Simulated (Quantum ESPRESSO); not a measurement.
# 1T-BiTeI, 2 layers, AA stacking: a series in the field along the normal, part 2 of 4

Aim: how the results for 1T-BiTeI, 2 layers, AA stacking change with the field along the normal.

Quantum ESPRESSO 7.5; plane-wave DFT, PBE, GBRV ultrasoft pseudopotentials.

So far. Step 2 (Relaxing cell and ions of the reference):  The last row is no step: it is a fresh SCF in the final cell with a new plane-wave basis, +0 meV from the row before.

## (3) Self-consistent run, 0 V/Å

The self-consistent run of this member.

Level of this step: plane-wave DFT, PBE, GBRV ultrasoft pseudopotentials (Quantum ESPRESSO 7.5).

Contents of m0.scf.in:

```
&control
  prefix = 'm0.scf'
  outdir = './out'
  pseudo_dir = './pseudo'
  calculation = 'scf'
  tprnfor = .true.
  tefield = .true.
  dipfield = .true.
/
&system
  ibrav = 0
  nat = 6
  ntyp = 3
  ecutwfc = 40
  ecutrho = 200
  occupations = 'smearing'
  smearing = 'fd'
  degauss = 0.002
  edir = 3
  emaxpos = 0.97
  eopreg = 0.04
  eamp = 0.0
  nbnd = 34
/
&electrons
  conv_thr = 1e-09
  mixing_beta = 0.4
  electron_maxstep = 120
  mixing_mode = 'plain'
/
ATOMIC_SPECIES
  I   126.9045  i_pbe_v1.uspp.F.UPF
  Bi  208.9804  bi_pbe_v1.uspp.F.UPF
  Te  127.6000  te_pbe_v1.uspp.F.UPF
CELL_PARAMETERS angstrom
  4.34568528800000 0.00000000000000 0.00000000000000
  -2.17284264400000 3.76347385700000 0.00000000000000
  0.00000000000000 0.00000000000000 26.65129627700000
ATOMIC_POSITIONS crystal
  I   0.666666666700 0.333333333300 0.298248842400
  Bi  0.000000000000 0.000000000000 0.376530079000
  Te  0.333333333300 0.666666666700 0.441368918600
  I   0.666666666700 0.333333333300 0.555996538000
  Bi  0.000000000000 0.000000000000 0.634271507800
  Te  0.333333333300 0.666666666700 0.699005126800
K_POINTS automatic
  6 6 1 0 0 0
```

Command:

```console
$ OMP_NUM_THREADS=1 mpirun -n 4 pw.x -nk 2 -in m0.scf.in > m0.scf.out
```

What it wrote:

```text
[banner, memory and clock lines left out]
Program PWSCF v.7.5 starts
[citation notice left out]

[...]
bravais-lattice index     =            0
     lattice parameter (alat)  =       8.2122  a.u.
     unit-cell volume          =    2941.4544 (a.u.)^3
     number of atoms/cell      =            6
     number of atomic types    =            3
     number of electrons       =        56.00
     number of Kohn-Sham states=           34
     kinetic-energy cutoff     =      40.0000  Ry
     charge density cutoff     =     200.0000  Ry
     scf convergence threshold =      1.0E-09
     mixing beta               =       0.4000
     number of iterations used =            8  plain     mixing
     Exchange-correlation= SLA  PW   PBE  PBE
                           (   1   4   3   4   0   0   0)

[...]
PseudoPot. # 1 for I  read from file:
     ./pseudo/i_pbe_v1.uspp.F.UPF
     Pseudo is Ultrasoft + core correction, Zval =  7.0
     Generated by new atomic code, or converted to UPF format
     Using radial grid of  893 points,  6 beta functions with:
                l(1) =   0
                l(2) =   0
                l(3) =   1
                l(4) =   1
                l(5) =   2
                l(6) =   2
     Q(r) pseudized with  8 coefficients,  rinner =    1.500   1.500   1.500
                                                       1.500   1.500

     PseudoPot. # 2 for Bi read from file:
     ./pseudo/bi_pbe_v1.uspp.F.UPF
     Pseudo is Ultrasoft + core correction, Zval = 15.0
     Generated by new atomic code, or converted to UPF format
     Using radial grid of  899 points,  6 beta functions with:
                l(1) =   0
                l(2) =   0
                l(3) =   1
                l(4) =   1
                l(5) =   2
                l(6) =   2
     Q(r) pseudized with  6 coefficients,  rinner =    1.000   1.000   1.000
                                                       1.000   1.000

     PseudoPot. # 3 for Te read from file:
     ./pseudo/te_pbe_v1.uspp.F.UPF
     Pseudo is Ultrasoft + core correction, Zval =  6.0
     Generated by new atomic code, or converted to UPF format
     Using radial grid of  891 points,  5 beta functions with:
                l(1) =   0
                l(2) =   0
                l(3) =   1
                l(4) =   1
                l(5) =   2
     Q(r) pseudized with  6 coefficients,  rinner =    1.800   1.800   1.800
                                                       1.800   1.800

     atomic species   valence    mass     pseudopotential
     I                 7.00   126.90450     I ( 1.00)
     Bi               15.00   208.98040     Bi( 1.00)
     Te                6.00   127.60000     Te( 1.00)

     No symmetry found

[...]
number of k points=    20  Fermi-Dirac smearing, width (Ry)=  0.0020
[...]
Dense  grid:   140537 G-vectors     FFT dimensions: (  40,  40, 240)

     Smooth grid:   100775 G-vectors     FFT dimensions: (  36,  36, 216)

     Check: negative core charge=   -0.000003

     Initial potential from superposition of free atoms

     starting charge      53.9993, renormalised to      56.0000

     negative rho (up, down):  9.067E-02 0.000E+00

     Adding external electric field

     Computed dipole along edir(3) :
        Dipole                0.5948 Ry au,          1.5119 Debye
        Dipole field          0.0025 Ry au,

        Potential amp.       -0.2457 Ry
        Total length         48.3491 bohr

     Starting wfcs are   34 randomized atomic wfcs

     per-process dynamical memory:    91.7 Mb

     Self-consistent Calculation

     iteration #  1     ecut=    40.00 Ry     beta= 0.40
     Davidson diagonalization with overlap
     ethr =  1.00E-02,  avg # of iterations =  2.1

     negative rho (up, down):  8.618E-02 0.000E+00

     Adding external electric field

     Computed dipole along edir(3) :
        Dipole               -2.3554 Ry au,         -5.9868 Debye
        Dipole field         -0.0101 Ry au,

        Potential amp.        0.9730 Ry
        Total length         48.3491 bohr

     total energy              =    -554.59863328 Ry
     estimated scf accuracy    <       1.12388344 Ry

     iteration #  2     ecut=    40.00 Ry     beta= 0.40
[...]
negative rho (up, down):  8.522E-02 0.000E+00

[...]
Dipole                0.4852 Ry au,          1.2334 Debye
[...]
total energy              =    -551.28406430 Ry
     estimated scf accuracy    <     128.87960428 Ry

     iteration #  3     ecut=    40.00 Ry     beta= 0.40
[...]
negative rho (up, down):  8.576E-02 0.000E+00

[...]
Dipole                0.6885 Ry au,          1.7501 Debye
[...]
total energy              =    -554.83387711 Ry
     estimated scf accuracy    <       3.46824037 Ry

     iteration #  4     ecut=    40.00 Ry     beta= 0.40
[...]
negative rho (up, down):  8.577E-02 0.000E+00

[...]
Dipole                0.4779 Ry au,          1.2146 Debye
[...]
total energy              =    -554.97551289 Ry
     estimated scf accuracy    <       0.29167656 Ry

     iteration #  5     ecut=    40.00 Ry     beta= 0.40
[...]
negative rho (up, down):  8.580E-02 0.000E+00

[...]
Dipole                0.4125 Ry au,          1.0485 Debye
[...]
total energy              =    -554.98239562 Ry
     estimated scf accuracy    <       0.29381444 Ry

     iteration #  6     ecut=    40.00 Ry     beta= 0.40
[...]
negative rho (up, down):  8.589E-02 0.000E+00

[...]
Dipole                0.3848 Ry au,          0.9780 Debye
[...]
total energy              =    -555.00467283 Ry
     estimated scf accuracy    <       0.02137468 Ry

[...]
iteration # 16     ecut=    40.00 Ry     beta= 0.40
[...]
negative rho (up, down):  8.761E-02 0.000E+00

[...]
Dipole                0.1364 Ry au,          0.3466 Debye
[...]
total energy              =    -555.00430632 Ry
     estimated scf accuracy    <       0.00000008 Ry

     iteration # 17     ecut=    40.00 Ry     beta= 0.40
[...]
negative rho (up, down):  8.761E-02 0.000E+00

[...]
Dipole                0.1363 Ry au,          0.3463 Debye
[...]
total energy              =    -555.00430633 Ry
     estimated scf accuracy    <          7.5E-09 Ry

     iteration # 18     ecut=    40.00 Ry     beta= 0.40
[...]
negative rho (up, down):  8.761E-02 0.000E+00

[...]
Dipole                0.1363 Ry au,          0.3465 Debye
[...]
total energy              =    -555.00430633 Ry
     estimated scf accuracy    <          2.4E-09 Ry

     iteration # 19     ecut=    40.00 Ry     beta= 0.40
[...]
negative rho (up, down):  8.761E-02 0.000E+00

[...]
Dipole                0.1364 Ry au,          0.3466 Debye
[...]
End of self-consistent calculation

          k = 0.0000 0.0000 0.0000 ( 12575 PWs)   bands (ev):

   -22.7115 -22.7115 -22.7044 -22.6991 -22.6991 -22.3088 -22.3088 -22.3059
   -22.2991 -22.2991 -12.8912 -12.4338 -11.5297 -11.0538  -8.3077  -7.8733
    -2.3029  -1.4711  -1.2730  -1.2730  -0.8017  -0.8017  -0.7426  -0.6087
    -0.6087  -0.1841  -0.1841   0.0941   1.5086   1.8919   2.0681   2.0681
     2.4894   2.4894

          k = 0.0000 0.1925 0.0000 ( 12578 PWs)   bands (ev):

   -22.7132 -22.7080 -22.7024 -22.7009 -22.6994 -22.3108 -22.3055 -22.3036
   -22.3008 -22.2991 -12.6985 -12.2357 -11.4077 -10.9435  -8.4858  -8.0800
    -2.7457  -2.1477  -2.0587  -1.6825  -1.5760  -1.3487  -1.2286  -0.6884
    -0.6421  -0.2569  -0.2228   0.2039   1.8165   2.3441   2.4312   2.6571
     2.8591   3.1092

[...]
the Fermi energy is     0.8480 ev

!    total energy              =    -555.00430633 Ry
     estimated scf accuracy    <          1.3E-10 Ry
     smearing contrib. (-TS)   =      -0.00000000 Ry
     internal energy E=F+TS    =    -555.00430633 Ry

     The total energy is F=E-TS. E is the sum of the following terms:
     one-electron contribution =   -1680.17159799 Ry
     hartree contribution      =     855.92456638 Ry
     xc contribution           =    -254.85591070 Ry
     ewald contribution        =     524.09855652 Ry
     electric field correction =       0.00007946 Ry

     convergence has been achieved in  19 iterations

     negative rho (up, down):  8.761E-02 0.000E+00

     Forces acting on atoms (cartesian axes, Ry/au):

     atom    1 type  1   force =     0.00000006    0.00000000   -0.00354188
     atom    2 type  2   force =     0.00000004   -0.00000005   -0.00249650
     atom    3 type  3   force =     0.00000002    0.00000002   -0.00011548
     atom    4 type  1   force =     0.00000003    0.00000003    0.00062056
     atom    5 type  2   force =    -0.00000020    0.00000000    0.00151475
     atom    6 type  3   force =     0.00000005    0.00000000    0.00401855

     Total force =     0.006133     Total SCF correction =     0.000028

[...]
```

It took 1.8 min on 4 MPI ranks of Arm Neoverse V1, shared host; peak memory 0.89 GiB.

Numbers from this step:

| Quantity | Value |
| --- | --- |
| free energy | -7551.2183 eV |
| Fermi energy | 0.848 eV |
| dipole along the normal | 0.07216 e·Å |
| valence top, on the run's zero | 0.2039 eV |
| conduction bottom, on the run's zero | 1.509 eV |
| gap by band count | 1.305 eV |

## (4) Potential by pp.x, 0 V/Å

plot_num = 11 writes the bare and Hartree potential, from which vacuum levels or, in a crystal, the mean potential are read.

Contents of m0.pot.in:

```
&inputpp
  prefix = 'm0.scf'
  outdir = './out'
  filplot = 'm0.pot.dat'
  plot_num = 11
/
```

Command:

```console
$ OMP_NUM_THREADS=1 mpirun -n 4 pp.x -in m0.pot.in > m0.pot.out
```

What it wrote:

```text
[banner, memory and clock lines left out]
Program POST-PROC v.7.5 starts

          URL

     ./out/m0.scf.save/

     IMPORTANT: XC functional enforced from input :
     Exchange-correlation= PBE
                           (   1   4   3   4   0   0   0)
     Any further DFT definition will be discarded
     Please, verify this is what you really want

     Check: negative core charge=   -0.000003

     negative rho (up, down):  8.761E-02 0.000E+00

     Adding external electric field

     Computed dipole along edir(3) :
        Dipole                0.1364 Ry au,          0.3466 Debye
        Dipole field          0.0006 Ry au,

        Potential amp.       -0.0563 Ry
        Total length         48.3491 bohr

     Calling punch_plot, plot_num =  11

     Adding external electric field

     Computed dipole along edir(3) :
        Dipole                0.1364 Ry au,          0.3466 Debye
        Dipole field          0.0006 Ry au,

        Potential amp.       -0.0563 Ry
        Total length         48.3491 bohr

     Writing data to file  m0.pot.dat
     Message from routine chdens:
     namelist plot not found or invalid, exiting
```

The job ended after 1.4 s (4 MPI ranks; peak memory 0.15 GiB).

Read from the output:

| Item | Value |
| --- | --- |
| slope of the potential above | 9.56e-5 eV/Å |
| upper vacuum line continued to the top atoms, over the valence top | 5.154 eV |
| slope of the potential below | -3.83e-5 eV/Å |
| lower vacuum line continued to the bottom atoms, over the valence top | 5.953 eV |
| vacuum level at the upper face over the valence top of the mesh | 5.154 eV |
| vacuum level at the lower face over the valence top of the mesh | 5.953 eV |

Electrostatic potential energy of an electron, with the sawtooth; zero at the highest filled level of the SCF mesh. The potential energy, planar mean by z:

```
z (Å)  potential energy, planar mean (eV)
  0.0                                5.75
  0.5                                5.95
  1.0                                5.95
  1.5                                5.95
  2.0                                5.95
  2.5                                5.95
  3.0                                5.95
  3.5                                5.95
  4.0                                5.95
  4.5                                5.95
  5.0                                5.95
  5.5                                5.92
  6.0                                5.80
  6.5                                5.29
  7.0                                2.97
  7.5                               -4.85
  8.0                               -9.38
  8.5                               -4.17
  9.0                               0.301
  9.5                               -5.27
 10.0                               -11.2
 10.5                               -7.21
 11.0                               0.236
 11.5                                13.2
 12.0                                14.5
 12.5                                4.29
 13.0                                3.92
 13.5                                4.20
 14.0                               0.856
 14.5                               -7.35
 15.0                               -9.25
 15.5                               -2.77
 16.0                              -0.728
 16.5                               -7.86
 17.0                               -11.5
 17.5                               -5.81
 18.0                                3.19
 18.5                                15.0
 19.0                                11.7
 19.5                                2.70
 20.0                                4.18
 20.5                                4.91
 21.0                                5.09
 21.5                                5.14
 22.0                                5.15
 22.5                                5.15
 23.0                                5.15
 23.5                                5.15
 24.0                                5.15
 24.5                                5.15
 25.0                                5.15
 25.5                                5.15
 26.0                                5.27
 26.5                                5.64
```

[end of part 2 of 4]

[Logs are printed without paths, hosts, clocks, repeated set-up lines and the standing remarks that a program may print on its own settings, such as how far it seeks lower states.]

[Hosts, paths, dates, database ids (printed as entryN), source tags and the programs' standing remarks are cut or masked in the printed files.]

[Maps of the electrostatic potential energy from the unnamed code leave out the sawtooth potential of an applied field or a dipole correction, so their vacuum need not be flat; planar profiles and work functions include it.]
